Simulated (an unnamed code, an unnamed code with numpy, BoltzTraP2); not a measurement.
## RbAgBr2 (invented, started as CuAu-ordered zincblende): hole mobility against temperature, fitted and tested on a withheld row

System: RbAgBr2 (invented, started as CuAu-ordered zincblende), 1 Rb, 1 Ag and 2 Br in the cell, space group P-4m2. Cell as run: a = 5.566, b = 5.566, c = 4.577 Å, angles 90.0, 90.0, 90.0°, 4 atoms. From the study “RbAgBr2 (invented, started as CuAu-ordered zincblende): polar coupling, polarons and model mobilities”.

Method: DFT PBE, scalar-relativistic, plane waves, PAW (unnamed code). Settings shared by all rows: cutoff 420 eV. The relaxation-time mobilities include in-scattering, computed again from the inputs after a first pass without it. The continuum model cannot tell whether a carrier traps itself on a few atoms, as holes do in many halides and oxides. Two models stand side by side: the polaron model dresses the carrier and counts polar modes alone, while the relaxation-time model keeps the bare mass and adds acoustic and impurity scattering, so their mobilities need not agree. Hellwarth's formula also reads low where kT is well under the phonon energy, by about 3kT/2ħω. These are closed-form models on parabolic, isotropic bands, good for trends.

Models at n = N_ionised = 1e16 cm^-3; no intervalley or optical deformation scattering.

Computed values, one withheld:

```
temperature (K)  hole mobility (cm²/Vs)
            100                   12.60
            150                    9.28
            200                    8.28
            300                    7.50
            400                    7.08
            500                       ?
            700                    6.26
```

Q: Fit the rows given and predict the hole mobility at temperature = 500 K.

**Law.** Phonon-limited mobilities often follow a power of the temperature over a limited range, a straight line of ln μ against ln T. Only rows from 200 K up are used. In symbols, ln μ = c0 + c1 ln T, with hole mobility in cm²/Vs.

**Fit.** Least squares on 4 rows: the means are 5.88617 for ln T and 1.98005 for ln μ; the sums about the means are Sxx = 0.832076 and Sxy = -0.18436. So c1 = Sxy/Sxx = -0.22157 and c0 = 1.98005 − c1 × 5.88617 = 3.2842.

```
temperature (K)    ln T    ln μ  computed    fit  computed − fit
            200  5.2983  2.1138      8.28  8.250           0.030
            300  5.7038  2.0149      7.50  7.541          -0.041
            400  5.9915  1.9573      7.08  7.076           0.004
            700  6.5511  1.8342      6.26  6.251           0.009
```

The exponent is c1 = -0.222, so μ goes as T^-0.22 over this range.

**Prediction.** At temperature = 500 K, ln T = 6.2146, the fit gives ln μ = 1.9072, so the law predicts 6.734 cm²/Vs. The computed value is 6.76 cm²/Vs, 0.026 above the prediction (0.4 % of it). The row lies between fitted rows, so this is an interpolation.

Wall times in the study that this comes from, which may hold more runs than are used here (RbAgBr2, 4 atoms), all on 2 threads of AMD EPYC 9R45 (Zen 5), shared host:

| program | run | level | k-mesh | cutoff | dense mesh | runs | wall time |
| --- | --- | --- | --- | --- | --- | --- | --- |
| unnamed code | SCF | PBE | 4×4×4 | 420 eV | – | 1 | 1 s |
| unnamed code | cell relaxation | PBE | 4×4×4 | 420 eV | – | 1 | 6 s |
| unnamed code | cell relaxation | PBE | 6×6×4 | 420 eV | – | 1 | 42 s |
| unnamed code | cell relaxation | PBE | 6×6×8 | 420 eV | – | 2 | 5.9 to 8.5 s each |
| unnamed code | SCF, dense-mesh levels and bands, from a saved state | PBE | 6×6×8 | 420 eV | 10×10×12 | 1 | 11 s |
| unnamed code | SCF and states at listed k-points, from a saved state | PBE | 6×6×8 | 420 eV | – | 1 | 7.3 s |
| BoltzTraP2 | BoltzTraP2 interpolation and integration | PBE | – | – | 10×10×12 | 1 | 3.6 s |
| unnamed code | relaxation of atoms and states at listed k-points | PBE | 6×6×6 | 420 eV | – | 6 | 4 to 6.9 s each |
| unnamed code | relaxation of atoms | PBE | 6×6×6 | 420 eV | – | 1 | 39 s |
| unnamed code | DFPT phonons | PBE | 6×6×8 | 420 eV | – | 1 | 88 s |
| unnamed code | SCF | PBE, spin-orbit | 6×6×8 | 420 eV | – | 1 | 16 s |
| unnamed code | SCF, dense-mesh levels and bands, from a saved state | PBE, spin-orbit | 6×6×8 | 420 eV | 10×10×12 | 1 | 67 s |
| unnamed code | SCF and states at listed k-points, from a saved state | PBE, spin-orbit | 6×6×8 | 420 eV | – | 1 | 46 s |
| BoltzTraP2 | BoltzTraP2 interpolation and integration | PBE, spin-orbit | – | – | 10×10×12 | 1 | 2.9 s |

[Launcher and loader lines and one remark on files are left out of these logs.]

[Logs are printed without paths, hosts, clocks, repeated set-up lines and the standing remarks that a program may print on its own settings, such as how far it seeks lower states.]

[Hosts, paths, dates, database ids (printed as entryN), source tags and the programs' standing remarks are cut or masked in the printed files.]
